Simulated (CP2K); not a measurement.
# Inner-shell spectrum of oxetane

Wanted: line positions and strengths at the C K edge of oxetane.

Main program and level: CP2K 2026.2; linear-response TDDFT with core-valence separation, all-electron GAPW.

This is a report of a sequence of runs, with most program output left out.

## 1. The starting structure

Bond lengths: C1–C2 1.524 Å, C2–O3 1.446 Å, C1–C4 1.524 Å, O3–C4 1.446 Å, C1–H5 1.093 Å, C1–H6 1.093 Å, C2–H7 1.094 Å, C2–H8 1.093 Å, C4–H9 1.094 Å, C4–H10 1.094 Å. Angles: C1–C2–O3 91.9°, C1–C2–H7 115.4°, C1–C2–H8 115.3°, O3–C2–H7 111.4°, O3–C2–H8 111.6°, H7–C2–H8 110.0°, C2–C1–C4 85.1°, C2–C1–H5 114.8°, C2–C1–H6 115.0°, C4–C1–H5 114.8°, C4–C1–H6 115.0°, H5–C1–H6 110.2°, C2–O3–C4 91.0°, C1–C4–O3 91.9°.

## 2. Relaxing the start structure

The start structure is a rough guess, built from the bonding pattern.

File run.inp:

```
&GLOBAL
  PROJECT mol
  RUN_TYPE GEO_OPT
  PRINT_LEVEL LOW
  PREFERRED_DIAG_LIBRARY SCALAPACK
&END GLOBAL
&MOTION
  &GEO_OPT
    OPTIMIZER BFGS
    MAX_ITER 60
    MAX_FORCE 6.0E-4
    MAX_DR 6.0E-3
    RMS_DR 3.0E-3
  &END GEO_OPT
&END MOTION
&FORCE_EVAL
  &DFT
    BASIS_SET_FILE_NAME BASIS_MOLOPT_UZH
    POTENTIAL_FILE_NAME POTENTIAL_UZH
    CHARGE 0
    &MGRID
      CUTOFF 320
      REL_CUTOFF 40
    &END MGRID
    &SCF
      EPS_SCF 1.0E-6
      MAX_SCF 60
    &END SCF
    &XC
      &XC_FUNCTIONAL PBE
      &END XC_FUNCTIONAL
    &END XC
  &END DFT
  &SUBSYS
    &CELL
      ABC 11 11 11
      PERIODIC XYZ
    &END CELL
    &TOPOLOGY
      &CENTER_COORDINATES
      &END CENTER_COORDINATES
    &END TOPOLOGY
    &COORD
      C    -0.083100    0.624700   -0.472100
      C     1.060300   -0.199200    0.109200
      O     0.144200   -1.028200    0.859800
      C    -0.989400   -0.331500    0.294800
      H    -0.119300    1.662600   -0.131900
      H    -0.178700    0.580500   -1.559600
      H     1.629600   -0.787900   -0.615600
      H     1.742300    0.345700    0.767700
      H    -1.606600    0.129600    1.070900
      H    -1.599500   -0.996300   -0.323300
    &END COORD
    &KIND C
      BASIS_SET TZV2P-MOLOPT-PBE-GTH-q4
      POTENTIAL GTH-PBE-q4
    &END KIND
    &KIND O
      BASIS_SET TZV2P-MOLOPT-PBE-GTH-q6
      POTENTIAL GTH-PBE-q6
    &END KIND
    &KIND H
      BASIS_SET TZV2P-MOLOPT-PBE-GTH-q1
      POTENTIAL GTH-PBE-q1
    &END KIND
  &END SUBSYS
&END FORCE_EVAL
```

Run with:

```bash
$ OMP_NUM_THREADS=2 cp2k.psmp -i run.inp -o run.out
```

Elapsed: 62 s, on 2 threads of Arm Neoverse V2, shared host; peak memory 0.74 GiB; 100 s of CPU time.

The optimisation converged. Bond lengths (Å): C1–C2 1.542, C1–C4 1.541, C2–O3 1.465, O3–C4 1.467, C–H 1.095 to 1.101.

## 3. C K edge, PBEh(45%), aug-cc-pVDZ

One atom of each bonding pattern is excited: C1 (bonded to 2 C and 2 H) and C2 (bonded to C, O and 2 H), counted 2 times.

File run.inp:

```
&GLOBAL
  PROJECT mol
  RUN_TYPE ENERGY
  PRINT_LEVEL LOW
  PREFERRED_DIAG_LIBRARY SCALAPACK
&END GLOBAL
&FORCE_EVAL
  &DFT
    BASIS_SET_FILE_NAME EMSL_BASIS_SETS
    POTENTIAL_FILE_NAME POTENTIAL
    AUTO_BASIS RI_XAS MEDIUM
    CHARGE 0
    &MGRID
      CUTOFF 300
      REL_CUTOFF 50
      NGRIDS 5
    &END MGRID
    &QS
      METHOD GAPW
    &END QS
    &POISSON
      PERIODIC NONE
      PSOLVER WAVELET
    &END POISSON
    &SCF
      SCF_GUESS ATOMIC
      EPS_SCF 1.0E-07
      MAX_SCF 60
    &END SCF
    &XC
      &XC_FUNCTIONAL
        &HYB_GGA_XC_PBEH
          _BETA 0.45
        &END HYB_GGA_XC_PBEH
      &END XC_FUNCTIONAL
      &HF
        FRACTION 0.45
        &MEMORY
          MAX_MEMORY 3600
        &END MEMORY
      &END HF
    &END XC
    &XAS_TDP
      &DONOR_STATES
        DEFINE_EXCITED BY_INDEX
        ATOM_LIST 1 2
        STATE_TYPES 1s 1s
        N_SEARCH 4
        LOCALIZE
      &END DONOR_STATES
      TAMM_DANCOFF T
      N_EXCITED 30
      GRID C 150 200
      &KERNEL
        RI_REGION 3
        &XC_FUNCTIONAL
          &HYB_GGA_XC_PBEH
            _BETA 0.45
          &END HYB_GGA_XC_PBEH
        &END XC_FUNCTIONAL
        &EXACT_EXCHANGE
          FRACTION 0.45
        &END EXACT_EXCHANGE
      &END KERNEL
    &END XAS_TDP
    &LOCALIZE
    &END LOCALIZE
  &END DFT
  &SUBSYS
    &CELL
      ABC 12 12 12
      PERIODIC NONE
    &END CELL
    &TOPOLOGY
      &CENTER_COORDINATES
      &END CENTER_COORDINATES
    &END TOPOLOGY
    &COORD
      C    -0.086337    0.631730   -0.479383
      C     1.074876   -0.196367    0.106225
      O     0.151147   -1.050489    0.856393
      C    -1.001513   -0.334147    0.298728
      H    -0.125849    1.674077   -0.144981
      H    -0.186497    0.601572   -1.569687
      H     1.659760   -0.780314   -0.621726
      H     1.762419    0.340014    0.778193
      H    -1.619859    0.113618    1.092030
      H    -1.628147   -0.999694   -0.315794
    &END COORD
    &KIND C
      BASIS_SET aug-cc-pVDZ
      POTENTIAL ALL
    &END KIND
    &KIND O
      BASIS_SET aug-cc-pVDZ
      POTENTIAL ALL
    &END KIND
    &KIND H
      BASIS_SET aug-cc-pVDZ
      POTENTIAL ALL
    &END KIND
  &END SUBSYS
&END FORCE_EVAL
```

Run time: 40 s. Hardware: 2 threads; peak memory 1.4 GiB.

146 basis functions. The leading line of an atom is its first one with 35 % of the strongest within 2.5 eV of its lowest line over the strength cut. The first lines with a strength over 0.0015, states within 0.01 eV together:

```tsv
atom	energy (eV)	states	strength, one atom
C1 (bonded to 2 C and 2 H)	283.91	1	0.0080
	284.33	1	0.0197
	284.53	1	0.0097
	284.57	1	0.0032
	285.52	1	0.0044
	286.07	1	0.0130
	286.14	1	0.0021
C2 (bonded to C, O and 2 H), 2 alike	284.56	1	0.0399
	285.18	1	0.0070
	285.65	1	0.0202
	286.00	1	0.0019
	286.73	1	0.0050
	287.04	1	0.0056
	287.14	1	0.0182
```

On this uncorrected scale the thresholds (GW2X ionisation energy less its shift, from the run below) lie at C1 286.0 and C2 287.2 eV; lines above them are discretised continuum.

Broadened with Gaussians of full width 0.5 eV, alike atoms added (oscillator strength per eV; rows of zeros left out):

```tsv
E (eV)	sum	C1	C2
283.50	0.002	0.002	0.000
283.75	0.012	0.012	0.000
284.00	0.030	0.026	0.005
284.25	0.101	0.048	0.053
284.50	0.195	0.051	0.144
284.75	0.123	0.020	0.103
285.00	0.039	0.003	0.036
285.25	0.042	0.004	0.039
285.50	0.077	0.009	0.068
285.75	0.087	0.015	0.072
286.00	0.069	0.041	0.027
286.25	0.066	0.059	0.007
286.50	0.051	0.039	0.012
286.75	0.066	0.026	0.040
287.00	0.112	0.027	0.085
287.25	0.104	0.026	0.079
287.50	0.044	0.010	0.034
287.75	0.062	0.002	0.060
288.00	0.106	0.005	0.101
288.25	0.106	0.020	0.086
288.50	0.077	0.029	0.047
288.75	0.037	0.015	0.023
289.00	0.023	0.004	0.020
289.25	0.042	0.009	0.032
289.50	0.062	0.016	0.046
289.75	0.039	0.008	0.030
290.00	0.017	0.006	0.011
290.25	0.031	0.012	0.020
290.50	0.041	0.008	0.033
290.75	0.033	0.009	0.024
291.00	0.046	0.029	0.017
291.25	0.047	0.028	0.019
291.50	0.024	0.008	0.016
291.75	0.008	0.004	0.004
292.00	0.005	0.004	0.002
292.25	0.012	0.001	0.011
```

## 4. GW2X correction, C K edge

Changed: GW2X switched on. The orbitals of the earlier run with this functional and basis are copied in, so most of the SCF is skipped.

Changes to run.inp since step 3:

```diff
@@ -25,3 +25,3 @@
     &SCF
-      SCF_GUESS ATOMIC
+      SCF_GUESS RESTART
       EPS_SCF 1.0E-07
@@ -64,2 +64,4 @@
       &END KERNEL
+      &GW2X
+      &END GW2X
     &END XAS_TDP
```

Wall time 16 s (2 threads); peak memory 1.4 GiB; 28 s of CPU time.

The closing ENERGY line (-191.923 Ha) differs from the SCF total energy (-192.926 Ha); it is printed after the GW2X step and isn't used here.

Against PBEh(45%) in aug-cc-pVDZ, the leading lines move by +6.19 eV (C1, to 290.10) and +6.27 eV (C2, to 290.83).

```tsv
atom	GW2X shift (eV)	core ionisation energy (eV)	leading line (eV)	term value (eV)
C1	6.19	292.22	290.10	2.12
C2	6.27	293.46	290.83	2.63
```

## 5. Another functional, C K edge

Changed: functional from PBEh(45%) to PBE0.

Changes to run.inp since step 3:

```diff
@@ -32,3 +32,2 @@
         &HYB_GGA_XC_PBEH
-          _BETA 0.45
         &END HYB_GGA_XC_PBEH
@@ -36,3 +35,3 @@
       &HF
-        FRACTION 0.45
+        FRACTION 0.25
         &MEMORY
@@ -57,3 +56,2 @@
           &HYB_GGA_XC_PBEH
-            _BETA 0.45
           &END HYB_GGA_XC_PBEH
@@ -61,3 +59,3 @@
         &EXACT_EXCHANGE
-          FRACTION 0.45
+          FRACTION 0.25
         &END EXACT_EXCHANGE
```

It took 41 s on 2 threads; peak memory 1.4 GiB; 70 s of CPU time.

Against PBEh(45%) in aug-cc-pVDZ, the leading lines move by -6.49 eV (C1, to 277.42) and -5.97 eV (C2, to 278.59); the strength of C1's goes from 0.0080 to 0.0039. The next line of C1 over the strength cut lies 0.50 eV higher, against 0.42.

## 6. Another basis, C K edge

Changed: basis from aug-cc-pVDZ to aug-pc-1.

Changes to run.inp since step 3:

```diff
@@ -90,3 +90,3 @@
     &KIND C
-      BASIS_SET aug-cc-pVDZ
+      BASIS_SET aug-pc-1
       POTENTIAL ALL
@@ -94,3 +94,3 @@
     &KIND O
-      BASIS_SET aug-cc-pVDZ
+      BASIS_SET aug-pc-1
       POTENTIAL ALL
@@ -98,3 +98,3 @@
     &KIND H
-      BASIS_SET aug-cc-pVDZ
+      BASIS_SET aug-pc-1
       POTENTIAL ALL
```

It took 39 s on 2 threads; peak memory 1.4 GiB; 66 s of CPU time.

Against PBEh(45%) in aug-cc-pVDZ, the leading lines move by -0.26 eV (C1, to 283.65) and -0.25 eV (C2, to 284.31).

```tsv
atom	energy (eV)	states	strength, one atom
C1 (bonded to 2 C and 2 H)	283.65	1	0.0079
	284.08	1	0.0200
	284.24	1	0.0102
	284.31	1	0.0034
C2 (bonded to C, O and 2 H), 2 alike	284.31	1	0.0417
	284.94	1	0.0070
	285.42	1	0.0204
	285.74	1	0.0019
```

## 7. Full TDDFT, C K edge

Changed: the Tamm–Dancoff approximation dropped. The orbitals of the earlier run with this functional and basis are copied in, so most of the SCF is skipped.

Changes to run.inp since step 3:

```diff
@@ -25,3 +25,3 @@
     &SCF
-      SCF_GUESS ATOMIC
+      SCF_GUESS RESTART
       EPS_SCF 1.0E-07
@@ -50,3 +50,3 @@
       &END DONOR_STATES
-      TAMM_DANCOFF T
+      TAMM_DANCOFF F
       N_EXCITED 30
```

The job ended after 16 s (2 threads; peak memory 1.4 GiB; 26 s of CPU time).

Against PBEh(45%) in aug-cc-pVDZ, the leading lines stay where they were.

## 8. The C K edge level by level

```tsv
level	exact exchange (%)	C1 (eV)	C2 (eV)
PBE0	25	277.42	278.59
PBEh(45%)	45	283.91	284.56
PBEh(45%) + GW2X	45	290.10	290.83
```

Leading lines.

## 9. Outcome

```yaml
c_1s_ionisation_energy_pbeh_45_gw2x: C1 292.22 and C2 293.46 eV
c_k_edge_leading_lines_pbeh_45_gw2x: C1 290.10 eV and C2 290.83 eV
```

In words: At the C K edge the leading line of C1 moves from 277.4 eV (PBE0) to 283.9 eV (PBEh(45%)); with GW2X it lies at 290.1 eV (PBEh(45%)). At PBEh(45%) + GW2X the leading lines run from C1 (bonded to 2 C and 2 H) to C2 (bonded to C, O and 2 H) over 0.73 eV. Lines are vertical, at one geometry, with no vibrational structure. GW2X ionisation energies and lines can be off by 1 to 2 eV either way, and a good line position may hide errors that cancel. These values hold no scalar relativity, about 0.1 eV for C 1s. Rydberg lines, and the discretised continuum above threshold, depend on the basis and the box.

[Logs are printed without paths, hosts, clocks, repeated set-up lines and the standing remarks that a program may print on its own settings, such as how far it seeks lower states.]

[Hosts, paths, dates, database ids (printed as entryN), source tags and the programs' standing remarks are cut or masked in the printed files.]
